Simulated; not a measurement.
## Angle-resolved view of the (110) face of zinc-blende BN (14-atom slab)

Wanted: the bands by layer, the work function or ionisation potential, and valence spectra of the (110) face of zinc-blende BN (14-atom slab).

Method: DFT, PBEsol, plane-wave PAW, scalar-relativistic; PAW set soft_1.

### Step 1. The structure

The cell holds 14 atoms: 7 N and 7 B. Cell: a = 2.556 Å, b = 3.615 Å, c = 21.969 Å, α = 90.0°, β = 90.0°, γ = 90.0°. It derives from BN. How the cell was made: stoichiometric; both faces alike; atomic planes: 7. Regions: L1, 2 atoms (1 B and 1 N); L2, 2 atoms (1 N and 1 B); L3, 2 atoms (1 N and 1 B); in, 4 atoms (2 B and 2 N); rest, 4 atoms (2 B and 2 N). Vacuum lies along c.

As a file:

```xyz
14
Lattice="2.5562 0.0000 0.0000 0.0000 3.6150 0.0000 0.0000 0.0000 21.9686" Properties=species:S:1:pos:R:3
N     1.2781    0.9038   14.9686
B     0.0000    0.0000   14.5686
B     1.2781    1.8075   13.5405
N     2.5562    2.7113   13.5405
B     0.0000    0.0000   12.2624
N     1.2781    0.9038   12.2624
B     1.2781    1.8075   10.9843
N     2.5562    2.7113   10.9843
B     0.0000    0.0000    9.7062
N     1.2781    0.9038    9.7062
B     1.2781    1.8075    8.4281
N     2.5562    2.7113    8.4281
B     0.0000    0.0000    7.4000
N     1.2781    0.9038    7.0000
```

### Step 2. Relaxation

The cut or typed positions aren't at rest, and spectra shift with geometry, so the relaxation comes first. 6 atoms are held to stand for the bulk.

input.yaml

```yaml
crystal:
  lattice:
    - [2.556191014, 0.0, 0.0]
    - [0.0, 3.615, 0.0]
    - [0.0, 0.0, 21.968573042]
  atoms:
    - { symbol: "N", position: [0.5, 0.25, 0.681363009] }
    - { symbol: B, position: [0.0, 0.0, 0.663155181] }
    - { symbol: B, position: [0.5, 0.5, 0.616356716] }
    - { symbol: "N", position: [1.0, 0.75, 0.616356716] }
    - { symbol: B, position: [0.0, 0.0, 0.558178358] }
    - { symbol: "N", position: [0.5, 0.25, 0.558178358] }
    - { symbol: B, position: [0.5, 0.5, 0.5] }
    - { symbol: "N", position: [1.0, 0.75, 0.5] }
    - { symbol: B, position: [0.0, 0.0, 0.441821642] }
    - { symbol: "N", position: [0.5, 0.25, 0.441821642] }
    - { symbol: B, position: [0.5, 0.5, 0.383643284] }
    - { symbol: "N", position: [1.0, 0.75, 0.383643284] }
    - { symbol: B, position: [0.0, 0.0, 0.336844819] }
    - { symbol: "N", position: [0.5, 0.25, 0.318636991] }
kpoints:
  mp_grid: { grid: [8, 6, 1] }
scf:
  occupations: { method: fermi_dirac, width: 0.02 }
  n_extra_bands: 12
hamiltonian:
  xc: pbesol
  pseudopotentials: { kind: paw, paw: { folder: soft_1 }, xc_functional: pbe }
output:
  forces: true
  write_potential: true
  volumetric_format: []
relax:
  f_tol: 0.03
  max_steps: 45
  constraints: [{ sites: [4, 5, 6, 7, 8, 9] }]
```

The run is started by

```sh
dft run input.yaml --threads 4 --pin off --max-ram 11264MiB --backend cpu --events-out ev --progress --plain --runs-dir out
```

Numbers of over 12 decimals in the logs are rounded to 6 here.

Log:

```text
scf.n_extra_bands = 12 over 28 filled bands (N_el = 56.0): the run solves 40 bands
Engine: dft, x86_64-unknown-linux-gnu
Pseudopotentials: kind: paw
Pseudopotential: N, paw, valence charge 5, recommended cutoff 420 eV (normal), soft_1/N.paw
Pseudopotential: B, paw, valence charge 3, recommended cutoff 420 eV (normal), soft_1/B.paw
Functional definition: PBEsol
  exchange = pbesol_x
  correlation = pbesol_c
Crystal: 14 atoms, lattice volume = 203.003 Å³
Basis set: ecut = 420 eV, 3993 PW (Γ), exchange–correlation on 36×50×300 points (8 copies of the dense FFT grid, shifted against one another)
Bands: 40, of which v1, the nominal top of the filled ones, is band 28 counted from 1 (27 counted from 0)
Symmetry: 4 space group operations
Space group: Pmm2 (ITA 25), of the structure as read, at distance tolerance 5.9e-5 Å
k-points: 20 of 48 (time reversal used)
Non-local potential: N, projectors of the file, l = 0: 2, l = 1: 2, l = 2: 1
Non-local potential: B, projectors of the file, l = 0: 2, l = 1: 2, l = 2: 1
PAW form: soft (Blöchl's): semilocal exchange-correlation on the pseudo side does not see the compensation charge
PAW frozen core: N, regenerated for the run's functional, and the local potential with it (the file was generated under x = pbe(κ = 0.804, μ = 0.219515), c = pbe(β = 0.066725))
PAW frozen core: B, regenerated for the run's functional, and the local potential with it (the file was generated under x = pbe(κ = 0.804, μ = 0.219515), c = pbe(β = 0.066725))
PAW one-centre angular grid: N, 110 points (default); XC on 64 Gauss nodes
PAW one-centre angular grid: B, 110 points (default); XC on 64 Gauss nodes
Initial density: superposition of atomic densities (neutral atoms: chi_scale 0, normalization atom)
Initial wavefunctions: pseudopotential atomic-orbital guess
Functional: x = pbesol(κ = 0.804, μ = 0.123457), c = pbesol(β = 0.046)
SCF iter   1: F=—  HF=-3737.793037 eV  |F-HF|=—  |Δ(HF+E_count)|=         —  Δρ=1.09e-1  dr2=2.20e1  ethr=3.10e-3  ⟨swp⟩=11.1  Hψ=5244  notcnv=0  defer=18
preconditioner: auto → Resta (q_TF=auto, 2.201 Å⁻¹)  ε∞=2.4  [insulator: Δε(μ)=4.139 eV  Ē_g=16.766 eV  σ=0.020 eV  W_gap=1.00  n_scr=32 (ndim 8)  ℏωp=19.5 eV  f_vac=0.505  D(μ)=0.00/eV (n_scr^D=0)  ε∞_Penn≈2.4  vacuum switching on, ρ_ref=2.0e-2 e/Å³]
SCF iter   2: F=—  HF=-3731.290506 eV  |F-HF|=—  |Δ(HF+E_count)|=    6.50e0  Δρ=4.44e-2  dr2=2.56e0  ethr=3.10e-3  ⟨swp⟩=4.0  Hψ=2259  notcnv=0  defer=134
SCF iter   3: F=—  HF=-3730.767169 eV  |F-HF|=—  |Δ(HF+E_count)|=   5.23e-1  Δρ=2.07e-2  dr2=6.59e-1  ethr=3.10e-3  ⟨swp⟩=3.0  Hψ=1337  notcnv=0  defer=135
SCF iter   4: F=—  HF=-3730.659962 eV  |F-HF|=—  |Δ(HF+E_count)|=   1.07e-1  Δρ=7.84e-3  dr2=1.65e-1  ethr=1.18e-3  ⟨swp⟩=3.7  Hψ=1622  notcnv=0  defer=134
SCF iter   5: F=—  HF=-3730.629226 eV  |F-HF|=—  |Δ(HF+E_count)|=   3.07e-2  Δρ=1.37e-3  dr2=1.90e-3  ethr=2.94e-4  ⟨swp⟩=4.1  Hψ=1565  notcnv=0  defer=135
SCF iter   6: F=—  HF=-3730.630134 eV  |F-HF|=—  |Δ(HF+E_count)|=   9.09e-4  Δρ=3.80e-4  dr2=2.26e-4  ethr=3.39e-6  ⟨swp⟩=3.4  Hψ=1871  notcnv=0  defer=131
SCF iter   7: F=-3730.630147 eV  HF=-3730.630149 eV  |F-HF|=1.67e-6  |Δ(HF+E_count)|=   1.44e-5  Δρ=7.39e-5  dr2=1.11e-5  ethr=4.02e-8  ⟨swp⟩=12.9  Hψ=8375  notcnv=0
SCF 1 converged in 7 iterations: F = -3730.630147 eV  dr2 = 1.11e-5
  greatest PAW one-centre occupation: 0.800 electrons in one spin orbital (limit 2), on the N atom at site 11 (counted from 0), in its partial waves of l = 0
relax step   1: F+E_penalty+E_count = -3730.63014721 eV  Δ(F+E_penalty+E_count) = +0.000e0 eV  max|allowed force component| = 7.856e0 eV/Å  Δτ_max = 0.0000 Å  (7 SCF iters, dr2 threshold 2.25e-5 eV, accepted)
Initial density: handed on by an earlier stage of this run
Initial wavefunctions: those handed on with the density
iter 1 solved again at ethr=7.61e-4 eV; its pass at ethr=3.10e-3 eV (dr2=4.26e-1 eV) is discarded
SCF iter   1: F=—  HF=-3732.767623 eV  |F-HF|=—  |Δ(HF+E_count)|=         —  Δρ=1.61e-2  dr2=4.35e-1  ethr=7.61e-4  ⟨swp⟩=1.6  Hψ=3735  notcnv=0  defer=133
preconditioner: auto → Resta (q_TF=auto, 2.201 Å⁻¹)  ε∞=2.5  [insulator: Δε(μ)=2.357 eV  Ē_g=16.145 eV  σ=0.020 eV  W_gap=1.00  n_scr=32 (ndim 8)  ℏωp=19.5 eV  f_vac=0.523  D(μ)=0.00/eV (n_scr^D=0)  ε∞_Penn≈2.5  vacuum switching on, ρ_ref=1.9e-2 e/Å³]
SCF iter   2: F=—  HF=-3732.644409 eV  |F-HF|=—  |Δ(HF+E_count)|=   1.23e-1  Δρ=5.36e-3  dr2=4.76e-2  ethr=7.61e-4  ⟨swp⟩=3.8  Hψ=1315  notcnv=0  defer=134
SCF iter   3: F=—  HF=-3732.635657 eV  |F-HF|=—  |Δ(HF+E_count)|=   8.75e-3  Δρ=2.42e-3  dr2=6.68e-3  ethr=8.50e-5  ⟨swp⟩=4.5  Hψ=1558  notcnv=0  defer=138
SCF iter   4: F=—  HF=-3732.635086 eV  |F-HF|=—  |Δ(HF+E_count)|=   5.71e-4  Δρ=7.25e-4  dr2=6.78e-4  ethr=1.19e-5  ⟨swp⟩=2.5  Hψ=1534  notcnv=0  defer=135
SCF iter   5: F=—  HF=-3732.635173 eV  |F-HF|=—  |Δ(HF+E_count)|=   8.74e-5  Δρ=1.82e-4  dr2=4.80e-5  ethr=1.79e-7  ⟨swp⟩=13.3  Hψ=8550  notcnv=0
SCF iter   6: F=-3732.635192 eV  HF=-3732.635192 eV  |F-HF|=3.53e-7  |Δ(HF+E_count)|=   1.89e-5  Δρ=5.25e-5  dr2=4.15e-6  ethr=8.57e-8  ⟨swp⟩=13.9  Hψ=8305  notcnv=0
SCF 2 converged in 6 iterations: F = -3732.635192 eV  dr2 = 4.15e-6
  greatest PAW one-centre occupation: 0.794 electrons in one spin orbital (limit 2), on the N atom at site 11 (counted from 0), in its partial waves of l = 0
relax step   2: F+E_penalty+E_count = -3732.63519199 eV  Δ(F+E_penalty+E_count) = -2.005e0 eV  max|allowed force component| = 3.722e0 eV/Å  Δτ_max = 0.0962 Å  (6 SCF iters, dr2 threshold 1.00e-4 eV, accepted)
iter 1 solved again at ethr=9.93e-4 eV; its pass at ethr=3.10e-3 eV (dr2=5.56e-1 eV) is discarded
SCF iter   1: F=—  HF=-3733.403529 eV  |F-HF|=—  |Δ(HF+E_count)|=         —  Δρ=1.66e-2  dr2=5.75e-1  ethr=9.93e-4  ⟨swp⟩=1.9  Hψ=4040  notcnv=0  defer=118
preconditioner: auto → Resta (q_TF=auto, 2.201 Å⁻¹)  ε∞=2.4  [insulator: Δε(μ)=2.258 eV  Ē_g=16.256 eV  σ=0.020 eV  W_gap=1.00  n_scr=32 (ndim 8)  ℏωp=19.5 eV  f_vac=0.531  D(μ)=0.00/eV (n_scr^D=0)  ε∞_Penn≈2.4  vacuum switching on, ρ_ref=1.9e-2 e/Å³]
SCF iter   2: F=—  HF=-3733.235450 eV  |F-HF|=—  |Δ(HF+E_count)|=   1.68e-1  Δρ=5.75e-3  dr2=4.92e-2  ethr=9.93e-4  ⟨swp⟩=4.2  Hψ=1393  notcnv=0  defer=122
SCF iter   3: F=—  HF=-3733.225853 eV  |F-HF|=—  |Δ(HF+E_count)|=   9.60e-3  Δρ=2.03e-3  dr2=4.41e-3  ethr=8.79e-5  ⟨swp⟩=4.2  Hψ=1635  notcnv=0  defer=136
SCF iter   4: F=—  HF=-3733.225981 eV  |F-HF|=—  |Δ(HF+E_count)|=   1.28e-4  Δρ=6.84e-4  dr2=6.70e-4  ethr=7.88e-6  ⟨swp⟩=3.6  Hψ=1584  notcnv=0  defer=127
SCF iter   5: F=—  HF=-3733.226034 eV  |F-HF|=—  |Δ(HF+E_count)|=   5.26e-5  Δρ=1.85e-4  dr2=5.23e-5  ethr=1.79e-7  ⟨swp⟩=12.9  Hψ=8532  notcnv=0
SCF iter   6: F=-3733.226053 eV  HF=-3733.226053 eV  |F-HF|=2.44e-7  |Δ(HF+E_count)|=   1.86e-5  Δρ=4.07e-5  dr2=2.65e-6  ethr=9.34e-8  ⟨swp⟩=13.8  Hψ=8168  notcnv=0
SCF 3 converged in 6 iterations: F = -3733.226053 eV  dr2 = 2.65e-6
  greatest PAW one-centre occupation: 0.794 electrons in one spin orbital (limit 2), on the N atom at site 13 (counted from 0), in its partial waves of l = 0
relax step   3: F+E_penalty+E_count = -3733.22605296 eV  Δ(F+E_penalty+E_count) = -5.909e-1 eV  max|allowed force component| = 4.150e-1 eV/Å  Δτ_max = 0.1017 Å  (6 SCF iters, dr2 threshold 1.00e-4 eV, accepted)
SCF iter   1: F=—  HF=-3733.262708 eV  |F-HF|=—  |Δ(HF+E_count)|=         —  Δρ=4.97e-3  dr2=4.18e-2  ethr=1.25e-3  ⟨swp⟩=4.8  Hψ=2062  notcnv=0  defer=112
preconditioner: auto → Resta (q_TF=auto, 2.201 Å⁻¹)  ε∞=2.5  [insulator: Δε(μ)=2.166 eV  Ē_g=15.996 eV  σ=0.020 eV  W_gap=1.00  n_scr=32 (ndim 8)  ℏωp=19.5 eV  f_vac=0.527  D(μ)=0.00/eV (n_scr^D=0)  ε∞_Penn≈2.5  vacuum switching on, ρ_ref=1.9e-2 e/Å³]
SCF iter   2: F=—  HF=-3733.250119 eV  |F-HF|=—  |Δ(HF+E_count)|=   1.26e-2  Δρ=2.12e-3  dr2=5.27e-3  ethr=7.47e-5  ⟨swp⟩=3.9  Hψ=1729  notcnv=0  defer=114
SCF iter   3: F=—  HF=-3733.249079 eV  |F-HF|=—  |Δ(HF+E_count)|=   1.04e-3  Δρ=5.37e-4  dr2=2.77e-4  ethr=9.40e-6  ⟨swp⟩=2.5  Hψ=1295  notcnv=0  defer=114
SCF iter   4: F=—  HF=-3733.249092 eV  |F-HF|=—  |Δ(HF+E_count)|=   1.34e-5  Δρ=1.38e-4  dr2=3.62e-5  ethr=4.95e-7  ⟨swp⟩=2.2  Hψ=1337  notcnv=0  defer=114
SCF iter   5: F=-3733.249094 eV  HF=-3733.249093 eV  |F-HF|=4.95e-7  |Δ(HF+E_count)|=   6.51e-7  Δρ=3.11e-5  dr2=1.99e-6  ethr=1.92e-8  ⟨swp⟩=13.3  Hψ=8158  notcnv=0
SCF 4 converged in 5 iterations: F = -3733.249094 eV  dr2 = 1.99e-6
  greatest PAW one-centre occupation: 0.793 electrons in one spin orbital (limit 2), on the N atom at site 13 (counted from 0), in its partial waves of l = 0
relax step   4: F+E_penalty+E_count = -3733.24909361 eV  Δ(F+E_penalty+E_count) = -2.304e-2 eV  max|allowed force component| = 9.596e-2 eV/Å  Δτ_max = 0.0376 Å  (5 SCF iters, dr2 threshold 1.08e-5 eV, accepted)
SCF iter   1: F=—  HF=-3733.250634 eV  |F-HF|=—  |Δ(HF+E_count)|=         —  Δρ=9.39e-4  dr2=1.11e-3  ethr=4.09e-5  ⟨swp⟩=4.2  Hψ=1964  notcnv=0  defer=110
preconditioner: auto → Resta (q_TF=auto, 2.201 Å⁻¹)  ε∞=2.5  [insulator: Δε(μ)=2.197 eV  Ē_g=16.007 eV  σ=0.020 eV  W_gap=1.00  n_scr=32 (ndim 8)  ℏωp=19.5 eV  f_vac=0.528  D(μ)=0.00/eV (n_scr^D=0)  ε∞_Penn≈2.5  vacuum switching on, ρ_ref=1.9e-2 e/Å³]
SCF iter   2: F=—  HF=-3733.250323 eV  |F-HF|=—  |Δ(HF+E_count)|=   3.11e-4  Δρ=4.43e-4  dr2=1.93e-4  ethr=1.98e-6  ⟨swp⟩=2.1  Hψ=1407  notcnv=0  defer=110
SCF iter   3: F=—  HF=-3733.250284 eV  |F-HF|=—  |Δ(HF+E_count)|=   3.91e-5  Δρ=9.16e-5  dr2=8.45e-6  ethr=3.45e-7  ⟨swp⟩=2.0  Hψ=1191  notcnv=0  defer=110
SCF iter   4: F=—  HF=-3733.250197 eV  |F-HF|=—  |Δ(HF+E_count)|=   8.76e-5  Δρ=2.30e-5  dr2=9.53e-7  ethr=1.51e-8  ⟨swp⟩=2.4  Hψ=1408  notcnv=0  defer=110
SCF iter   5: F=—  HF=-3733.250197 eV  |F-HF|=—  |Δ(HF+E_count)|=   6.21e-8  Δρ=8.49e-6  dr2=1.41e-7  ethr=1.70e-9  ⟨swp⟩=2.0  Hψ=1214  notcnv=0  defer=110
SCF iter   6: F=-3733.250197 eV  HF=-3733.250197 eV  |F-HF|=6.87e-9  |Δ(HF+E_count)|=   1.83e-8  Δρ=2.41e-6  dr2=9.59e-9  ethr=1.79e-10  ⟨swp⟩=11.2  Hψ=6032  notcnv=0
SCF 5 converged in 6 iterations: F = -3733.250197 eV  dr2 = 9.59e-9
relax step   5: F+E_penalty+E_count = -3733.25019685 eV  Δ(F+E_penalty+E_count) = -1.103e-3 eV  max|allowed force component| = 3.130e-2 eV/Å  Δτ_max = 0.0075 Å  (6 SCF iters, accepted)
SCF iter   1: F=—  HF=-3733.250377 eV  |F-HF|=—  |Δ(HF+E_count)|=         —  Δρ=2.28e-4  dr2=1.29e-4  ethr=5.76e-7  ⟨swp⟩=2.0  Hψ=1794  notcnv=0  defer=110
preconditioner: auto → Resta (q_TF=auto, 2.201 Å⁻¹)  ε∞=2.5  [insulator: Δε(μ)=2.186 eV  Ē_g=16.005 eV  σ=0.020 eV  W_gap=1.00  n_scr=32 (ndim 8)  ℏωp=19.5 eV  f_vac=0.528  D(μ)=0.00/eV (n_scr^D=0)  ε∞_Penn≈2.5  vacuum switching on, ρ_ref=1.9e-2 e/Å³]
SCF iter   2: F=—  HF=-3733.250340 eV  |F-HF|=—  |Δ(HF+E_count)|=   3.76e-5  Δρ=9.87e-5  dr2=1.21e-5  ethr=2.31e-7  ⟨swp⟩=2.2  Hψ=1328  notcnv=0  defer=110
SCF iter   3: F=—  HF=-3733.250248 eV  |F-HF|=—  |Δ(HF+E_count)|=   9.14e-5  Δρ=3.45e-5  dr2=1.39e-6  ethr=2.15e-8  ⟨swp⟩=2.4  Hψ=1335  notcnv=0  defer=110
SCF iter   4: F=—  HF=-3733.250248 eV  |F-HF|=—  |Δ(HF+E_count)|=   2.75e-7  Δρ=1.01e-5  dr2=1.22e-7  ethr=2.48e-9  ⟨swp⟩=2.5  Hψ=1234  notcnv=0  defer=110
SCF iter   5: F=-3733.250248 eV  HF=-3733.250248 eV  |F-HF|=4.68e-11  |Δ(HF+E_count)|=   1.59e-8  Δρ=2.55e-6  dr2=6.30e-9  ethr=1.79e-10  ⟨swp⟩=11.1  Hψ=6007  notcnv=0
SCF 6 converged in 5 iterations: F = -3733.250248 eV  dr2 = 6.30e-9
relax step   6: F+E_penalty+E_count = -3733.25024781 eV  Δ(F+E_penalty+E_count) = -5.096e-5 eV  max|allowed force component| = 1.508e-2 eV/Å  Δτ_max = 0.0016 Å  (5 SCF iters, accepted)
NSCF: frozen V_eff on 20 k-points
the search or the solves at the SCF's close seem to have found levels that the self-consistency loop had missed (the run counts 2). By its estimate they hold under 1e-12 electrons; where the run keeps them, the occupations were computed again with them
WARN: The output density's exchange-correlation potential varies sharply where the density is thin. Do not read a vacuum level from v_tot or v_xc, or from such a field of the output density. On a cell that repeats whose density bears no net charge and no dipole along the vacuum's axis use v_es (v_loc + v_h of the components); under efield.dipole_correction with no amplitude use v_es + v_field, which holds any externa [...]
SCF converged after 5 iterations
Free energy (F): -3733.250248 eV
Harris-Foulkes:  -3733.250248 eV  (|F-HF|=4.68e-11)
Internal energy: -3733.250248 eV  (E = F + TS)
E sigma→0 (E₀):  -3733.250248 eV
Fermi energy:    1.738152 eV
--- Per-component energies (eV) ---
  E_band       = -403.890712
  E_kinetic    = 1272.359566
  E_local      = -41206.693486  (includes V_loc(G=0)·N_el)
  E_nonlocal   = 298.954939
  E_hartree    = 20096.966208
  E_xc         = -643.467040
  E_vxc        = -798.261633  (∫ρ·V_xc dr)
  E_paw        = -1391.199349  (= ΣΔE_a)
  E_vpaw       = -164.187094  (= ΣTr[D̂ρ^β])
  E_aug_tail   = 0.006390  (compensation charges beyond the density's cutoff)
  E_ewald      = 17839.522856
  E_core_change = 0.299668  (= ΣΔE_core)
  E_smearing   = -0.000000  (= −TS)
  E_closure    = 0.000000  (closes the sum)
  Σ components = -3733.250248   (vs F -3733.250248, Δ=0.00e0)
--- Forces (eV/Å), atoms counted from 1 ---
  atom   1  N      0.00000000     0.01507749    -0.00956121
  atom   2  B      0.00000000    -0.00552645     0.00811418
  atom   3  B      0.00000000    -0.00497976     0.00843292
  atom   4  N      0.00000000    -0.00067053    -0.01408654
  atom   5  B      0.00000000     0.14915752    -0.35888939
  atom   6  N      0.00000000     0.01863247     0.04785115
  atom   7  B      0.00000000    -0.18991675     0.00000000
  atom   8  N      0.00000000    -0.15343905     0.00000000
  atom   9  B      0.00000000     0.14915752     0.35888939
  atom  10  N      0.00000000     0.01863247    -0.04785115
  atom  11  B      0.00000000    -0.00497976    -0.00843292
  atom  12  N      0.00000000    -0.00067053     0.01408654
  atom  13  B      0.00000000    -0.00552645    -0.00811418
  atom  14  N      0.00000000     0.01507749     0.00956121
  max |Σ_I F_I| component: 2.57e-5 eV/Å
--- Band table (eV; the first three rows and the last of 20) ---
  k-point 0: bands = [... 24 lower, -0.3924, 0.1239, 0.3935, 0.6389, 5.0234, 5.9357, 6.1447, 6.6441, ... 8 higher]
  k-point 1: bands = [... 24 lower, -0.7113, -0.3462, 0.3060, 0.5926, 5.1716, 5.8015, 6.2671, 6.9320, ... 8 higher]
  k-point 2: bands = [... 24 lower, -1.3459, -1.3315, 0.2250, 0.4007, 5.2745, 5.5869, 6.8604, 7.7867, ... 8 higher]
  k-point 19: bands = [... 24 lower, -2.2113, -1.9264, 0.3625, 0.6218, 4.5687, 4.7466, 9.2763, 9.5122, ... 8 higher]
--- Relaxed structure (6 steps of the walk, 6 accepted, 0 SCFs on fresh bases) ---
  F+E_penalty+E_count = -3733.25024781 eV   max|allowed force component| = 1.508e-2 eV/Å
  atoms:
    - { symbol: N, position: [0.5, 0.233160, 0.674059] }
    - { symbol: B, position: [0, 0.049821, 0.664349] }
    - { symbol: B, position: [0.5, 0.500392, 0.618663] }
    - { symbol: N, position: [1.0, 0.743121, 0.617732] }
    - { symbol: B, position: [0.0, 0.0, 0.558178] }
    - { symbol: N, position: [0.5, 0.250000, 0.558178] }
    - { symbol: B, position: [0.5, 0.500000, 0.500000] }
    - { symbol: N, position: [1.0, 0.750000, 0.500000] }
    - { symbol: B, position: [0.0, 0.0, 0.441821642] }
    - { symbol: N, position: [0.5, 0.250000, 0.441821642] }
    - { symbol: B, position: [0.5, 0.500392, 0.381337] }
    - { symbol: N, position: [1.0, 0.743121, 0.382268] }
    - { symbol: B, position: [0, 0.049821, 0.335651] }
    - { symbol: N, position: [0.5, 0.233160, 0.325941] }
```

Wall time 64 s (4 threads of Intel Xeon at 2.50GHz (Skylake/Cascade Lake), shared host); peak memory 0.56 GiB; 2.6 min of CPU time.

The steps of the relaxation:

```csv
step,energy less that of the first step (eV),largest force component (eV/Å)
1,0.0000,7.8561
2,-2.0050,3.7218
3,-2.5959,0.4150
4,-2.6189,0.0960
5,-2.6200,0.0313
6,-2.6201,0.0151
```

Forces are held to the 4 operations that the run works with; a distortion that breaks them can't arise in this run.

The atoms that moved most (Å):

```csv
atom,dx,dy,dz,length
B13,0.000,0.180,-0.026,0.182
B2,0.000,0.180,0.026,0.182
N1,0.000,-0.061,-0.160,0.172
N14,0.000,-0.061,0.160,0.172
B11,0.000,0.001,-0.051,0.051
B3,0.000,0.001,0.051,0.051
N12,0.000,-0.025,-0.030,0.039
N4,0.000,-0.025,0.030,0.039
```

A gap read on the k-mesh alone can miss the band edges.

This step gave:

```
free energy                                                         : -3733.2502 eV
Fermi energy                                                        : 1.738 eV
symmetry operations                                                 : 4
gap on the k-mesh                                                   : 2.189 eV
ionisation potential, upper face                                    : 6.671 eV
upper vacuum level less the lowest empty level (Kohn–Sham affinity) : 4.482 eV
ionisation potential, lower face                                    : 6.671 eV
```

The relaxation ends 187 meV an atom lower, with a largest force component of 0.015 eV/Å on the free atoms.

(Continued in part 2 of 3.)

[Logs are printed without paths, hosts, clocks, repeated set-up lines and the standing remarks that a program may print on its own settings, such as how far it seeks lower states.]

[Hosts, paths, dates, database ids (printed as entryN), source tags and the programs' standing remarks are cut or masked in the printed files.]

[Maps of the electrostatic potential energy from the program leave out the sawtooth potential of an applied field or a dipole correction, so their vacuum need not be flat; work functions include it.]
